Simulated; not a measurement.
## 2H-CrOS bilayer, AA: dipole of the cell against applied field, fitted and tested on a withheld row

System: 2H-CrOS bilayer, AA, 2 S, 2 Cr and 2 O in the cell. Cell as run: a = 2.812, b = 2.812, c = 26.398 Å, angles 90.0, 90.0, 120.0°, 6 atoms. From the study “2H-CrOS bilayer (AA) in a perpendicular field”.

Method: plane-wave DFT, PBE-D3(BJ), built-in PAW; response to a field along the normal, atoms held. The program's warnings: xc potential rough in thin density. There is no gap over 0.03 eV, with or without the field. The main runs have no spin polarisation; a magnetic state could lie lower and would change these results.

The table, with one value held back:

```
applied field (V/Å)  dipole of the cell (e·Å)
              -0.25                         ?
              -0.03                   -0.1159
                  0                   -0.1046
               0.03                   -0.0932
               0.15                   -0.0480
               0.25                   -0.0102
```

Choose a law, fit it, and give the withheld dipole of the cell (applied field = -0.25 V/Å).

**Law.** In a weak field the induced dipole is proportional to the field, so the points should lie on a straight line whose intercept is the permanent dipole. In symbols, p = c0 + c1 F, with dipole of the cell in e·Å.

**Fit.** Least squares on 5 rows: the means are 0.08 for F and -0.07438 for the value; the sums about the means are Sxx = 0.0548 and Sxy = 0.020683. So c1 = Sxy/Sxx = 0.377427 and c0 = -0.07438 − c1 × 0.08 = -0.104574.

```
applied field (V/Å)  computed       fit  computed − fit
              -0.03   -0.1159  -0.11590         0.00000
                  0   -0.1046  -0.10457        -0.00003
               0.03   -0.0932  -0.09325         0.00005
               0.15   -0.0480  -0.04796        -0.00004
               0.25   -0.0102  -0.01022         0.00002
```

The slope, 0.377 e Å²/V, is the response of the cell; times 14.40 eV Å it is a polarisability volume α of 5.43 Å³. Over the cell's area of 6.847 Å², 4πα/A = 9.97 Å, which in a slab model is d (1 − 1/ε).

**Prediction.** At applied field = -0.25 V/Å the law predicts -0.19893 e·Å. The computed value is -0.1987 e·Å, 0.00023 above the prediction (0.1 % of it). The row lies beyond the fitted rows, so this is an extrapolation. The miss is 7.1 times the rms residual of the fit, 0.00003.

Measured cost of this study's runs, whether or not they are used above (PBE-D3(BJ), CrSO, 6 atoms, k-mesh 18×18×1, cutoff 420 eV), all on 2 threads of Intel Xeon Platinum 8488C (Sapphire Rapids), shared host:

| run | runs | wall time |
| --- | --- | --- |
| SCF, bands and DOS | 2 | 36 to 42 s each |
| SCF and bands | 4 | 18 to 19 s each |

[Logs are printed without paths, hosts, clocks, repeated set-up lines and the standing remarks that a program may print on its own settings, such as how far it seeks lower states.]

[Hosts, paths, dates, database ids (printed as entryN), source tags and the programs' standing remarks are cut or masked in the printed files.]

[Maps of the electrostatic potential energy from the program leave out the sawtooth potential of an applied field or a dipole correction, so their vacuum need not be flat; planar profiles and work functions include it.]
